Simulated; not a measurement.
# Simulated STM of Cu(110)-(1x2) missing row, part 4 of 4

Wanted: filled- and empty-state images of Cu(110)-(1x2) missing row.

Plane-wave DFT, PBE-D3(BJ), built-in PAW (the session's first sound run).

So far, work function, upper face (eV): step 2 (relaxation, PBE D3(BJ)) 4.55; step 3 (images and spectra, PBE D3(BJ)) 4.55; step 4 (another functional: hamiltonian.xc = "lda") 4.91; step 5 (another functional: hamiltonian.xc = "rpbe") 4.38.

### 7. The same run with other settings

This step: plane-wave DFT, PBE-D3(BJ), built-in PAW; Tersoff-Hamann images, but for the change named below.

Another changed input: it repeats the earlier run that gave the images with scf.occupations.method from fermi_dirac to methfessel_paxton, scf.initial_density.chi_scale to 0.1 and hamiltonian.xc from pbe to rpbe; its output block differs too.

File input.yaml:

```yaml
crystal:
  lattice:
    - [7.22, 0.0, 0.0]
    - [0.0, 2.5526554801, 0.0]
    - [0.0, 0.0, 22.1053109602]
  atoms:
    - { symbol: Cu, position: [0.0, 0.0, 0.384522978] }
    - { symbol: Cu, position: [0.5, 0.0, 0.384522978] }
    - { symbol: Cu, position: [0.25, 0.5, 0.442261489] }
    - { symbol: Cu, position: [0.75, 0.5, 0.442261489] }
    - { symbol: Cu, position: [0.0, 0.0, 0.4977827025] }
    - { symbol: Cu, position: [0.5, 0.0, 0.5009492334] }
    - { symbol: Cu, position: [0.2544770604, 0.5, 0.5562402429] }
    - { symbol: Cu, position: [0.7455229396, 0.5, 0.5562402429] }
    - { symbol: Cu, position: [0.0, 0.0, 0.6072900801] }
kpoints:
  mp_grid: { grid: [8, 24, 1] }
hamiltonian:
  xc: rpbe
  dispersion: d3bj
scf:
  occupations: { method: methfessel_paxton, width: 0.05 }
  convergence: { dr2_threshold: 1.0e-09 }
  n_extra_bands: 20
  initial_density: { chi_scale: 0.1 }
efield:
  axis: 3
  dipole_correction: true
  ramp_position: 0.97
  ramp_width: 0.06
output:
  band_densities: [{ e_range: [-1.0, 0] }, { e_range: [0, 1.0] }]
  write_potential: true
  write_density: true
  volumetric_format: npy
```

Launch:

```sh
> dft run input.yaml --threads 4 --pin off --max-ram 6144MiB --backend cpu --events-out ev --progress --plain --runs-dir out
```

Numbers of over 12 decimals in the logs are rounded to 6 here.

Log:

```text
[...]
Crystal: 9 atoms, lattice volume = 407.405 Å³
Basis set: ecut = 420 eV, 7981 PW (Γ)
Bands: 106, of which v1, the nominal top of the filled ones, is band 86 counted from 1 (85 counted from 0)
Symmetry: 4 space group operations
[...]
k-points: 65 of 192
[...]
SCF iter   1: F=—  HF=-59695.122506 eV  |F-HF|=—  |Δ(HF+E_count)|=         —  Δρ=1.12e-1  dr2=3.25e1  ethr=3.10e-3  p=0.000 e·Å  D=2.21e-4 V/Å  ΔV_dip=-0.00 eV  dr2_dipole=7.16e-3  V_vac-E_F(+/−)=4.29/4.30 eV  ⟨swp⟩=9.2  Hψ=32605  notcnv=0  defer=296
[...]
SCF iter  18: F=-59689.170431 eV  HF=-59689.170431 eV  |F-HF|=1.05e-9  |Δ(HF+E_count)|=   2.50e-9  S|Δr|=    0.00e0  Δρ=3.84e-7  dr2=4.72e-10  ethr=1.00e-12  p=-0.017 e·Å  D=-7.42e-3 V/Å  ΔV_dip=0.16 eV  dr2_dipole=2.71e-11  V_vac-E_F(+/−)=4.39/4.23 eV  ⟨swp⟩=15.8  Hψ=30921  notcnv=0
SCF 1 converged in 18 iterations: F = -59689.170431 eV  dr2 = 4.72e-10
[...]
SCF converged after 18 iterations
Stability not checked: this state was not tested for a lower state beside it, because cold or Methfessel-Paxton smearing, or corrected tetrahedra, fill the levels in a way that the test cannot read (fill_not_monotonic; see scf.lower_state_search)
Free energy (F): -59689.170431 eV
[...]
Internal energy: -59689.170161 eV  (E = F + TS)
E sigma→0 (E₀):  -59689.170364 eV
Entropy (-TS):   -0.000270 eV (-0.030 meV/atom)
Fermi energy:    1.265476 eV
Dipole field:    D = -0.007418 V/Å  (p = -0.016701 e·Å, saw-weighted, corrected)
Work function:   Φ+ = 4.3922 eV   Φ− = 4.2282 eV
[...]
--- Band table (eV; the first three rows and the last of 65) ---
  k-point 0: bands = [... 82 lower, -0.2170, -0.1680, -0.0719, -0.0697, 0.3487, 0.5536, 1.6664, 2.1208, ... 16 higher]
  k-point 1: bands = [... 82 lower, -0.2353, -0.1770, -0.1118, 0.0114, 0.4527, 0.6183, 1.7711, 2.1619, ... 16 higher]
  k-point 2: bands = [... 82 lower, -0.2109, -0.1978, -0.1675, 0.1434, 0.6772, 0.7925, 2.0514, 2.2832, ... 16 higher]
  k-point 64: bands = [... 82 lower, 1.4906, 1.5075, 1.5443, 2.9007, 3.0711, 3.3629, 3.5749, 4.5177, ... 16 higher]
--- Band densities, each state counted as filled ---
  window                                       electrons  max residual (eV)  cut levels
  e_range: [-1, 0]                              3.104167             4.0e-6           0
  e_range: [0, 1]                               3.072917             4.6e-4           0
```

Run time: 62 s. Hardware: 4 threads of Intel Xeon 6975P-C (Granite Rapids), shared host; peak memory 3.1 GiB.

Numbers from this step:

- energy at zero smearing: -59689.1704 eV
- work function, upper face: 4.392 eV
- work function, lower face: 4.228 eV
- dipole along the normal: -0.01670 e·Å
- decay constant at -1 V: 1.178 Å⁻¹
- decay constant at +1 V: 1.062 Å⁻¹
- step between the vacuum levels: 0.1640 eV

Tip height over the top atom over a1 and a2. Constant current at the density 4.664e-05 e/Å^3, sample bias -1 V.

Values in Å, 12 rows by 16 columns, each cell a mean:
```
3.79 3.76 3.68 3.56 3.40 3.20 3.02 2.87 2.83 2.92 3.08 3.28 3.46 3.61 3.72 3.77
3.79 3.76 3.68 3.56 3.40 3.20 3.02 2.87 2.83 2.92 3.08 3.28 3.46 3.61 3.72 3.77
3.79 3.76 3.68 3.56 3.40 3.20 3.02 2.87 2.83 2.92 3.08 3.28 3.46 3.60 3.71 3.77
3.79 3.76 3.68 3.56 3.40 3.20 3.02 2.87 2.83 2.92 3.08 3.28 3.46 3.60 3.71 3.77
3.78 3.75 3.67 3.55 3.39 3.20 3.02 2.87 2.83 2.92 3.08 3.28 3.46 3.60 3.71 3.77
3.78 3.75 3.67 3.55 3.39 3.20 3.02 2.87 2.83 2.92 3.08 3.28 3.45 3.60 3.71 3.77
3.78 3.75 3.67 3.55 3.39 3.20 3.02 2.87 2.83 2.92 3.08 3.28 3.46 3.60 3.71 3.77
3.79 3.75 3.67 3.55 3.40 3.20 3.02 2.87 2.83 2.92 3.08 3.28 3.46 3.60 3.71 3.77
3.79 3.76 3.68 3.56 3.40 3.20 3.02 2.87 2.83 2.92 3.08 3.28 3.46 3.60 3.71 3.77
3.79 3.76 3.68 3.56 3.40 3.20 3.02 2.87 2.83 2.92 3.08 3.28 3.46 3.60 3.72 3.77
3.79 3.76 3.68 3.56 3.40 3.20 3.02 2.87 2.83 2.92 3.08 3.28 3.46 3.61 3.72 3.77
3.79 3.76 3.68 3.56 3.40 3.20 3.02 2.87 2.83 2.92 3.08 3.28 3.46 3.61 3.72 3.77
```
Columns: a1 from 0 to 0.96; rows upwards: a2 from 0 to 0.944.

Tip height over the top atom over a1 and a2. Constant current at the density 5.132e-05 e/Å^3, sample bias +1 V.

Ten even steps from '0' (2.79 Å) to '9' (3.78 Å):
```
9999887643200002346788999
9999887643200002346788999
9999887643200002346788999
9999887643200002346788999
9999887643200002346788999
9999887643200002346788999
9999887643200002346788999
9999887643200002346788999
9999877643200002346778999
9999887643200002346788999
9999887643200002346788999
9999887643200002346788999
9999887643200002346788999
9999887643200002346788999
9999887643200002346788999
9999887643200002346788999
9999887643200002346788999
9999887643200002346788999
```
Columns: a1 from 0 to 0.96; rows upwards: a2 from 0 to 0.944.

```
                                    quantity  this run  earlier run  difference
              work function, upper face (eV)     4.392        4.554       -0.16
              work function, lower face (eV)     4.228        4.400       -0.17
               dipole along the normal (e·Å)  -0.01670     -0.01565     -0.0011
                decay constant at -1 V (Å⁻¹)     1.178        1.203      -0.026
corrugation at -1 V, setpoint from 3.5 Å (Å)    0.9755       0.9770     -0.0015
                decay constant at +1 V (Å⁻¹)     1.062        1.093      -0.031
corrugation at +1 V, setpoint from 3.5 Å (Å)     1.008        1.003      0.0052
```

What moves beyond 0.01 in its unit (for the dipole 0.5 % and 5e-5 e·Å, for corrugations under 0.1 Å a tenth of their size): work function, lower face (-0.172 eV), work function, upper face (-0.161 eV), dipole along the normal (-0.00105 e·Å), decay constant at +1 V (-0.0313 Å⁻¹) and decay constant at -1 V (-0.0255 Å⁻¹).

### 8. Results

| Property | Result |
| --- | --- |
| work function | 4.55 eV |
| filled states, sample bias -0.3 V, setpoint the mean density at 3.5 Å | corrugation 0.76 Å, highest over Cu |
| filled states, sample bias -1 V, setpoint the mean density at 3.5 Å | corrugation 0.98 Å, highest over Cu |
| filled states, sample bias -2 V, setpoint the mean density at 3.5 Å | corrugation 1.0 Å, highest over Cu |
| empty states, sample bias +0.3 V, setpoint the mean density at 3.5 Å | corrugation 0.74 Å, highest over Cu |
| empty states, sample bias +1 V, setpoint the mean density at 3.5 Å | corrugation 1.0 Å, highest over Cu |
| empty states, sample bias +2 V, setpoint the mean density at 3.5 Å | corrugation 1.4 Å, highest over Cu |

**Reading.** The bright spots lie over Cu in the filled states and over Cu in the empty states, with corrugations from 0.74 to 1.4 Å. Between 3 and 5 Å the density falls as exp(−2κz) with κ from 0.97 to 1.24 Å⁻¹, so the current drops by a factor of 6.9 to 12 per ångström. The Tersoff-Hamann model takes an s-wave tip and leaves out forces between tip and sample. The in-plane cell was held at the value typed in, not relaxed.

[Logs are printed without paths, hosts, clocks, repeated set-up lines and the standing remarks that a program may print on its own settings, such as how far it seeks lower states.]

[Hosts, paths, dates, database ids (printed as entryN), source tags and the programs' standing remarks are cut or masked in the printed files.]
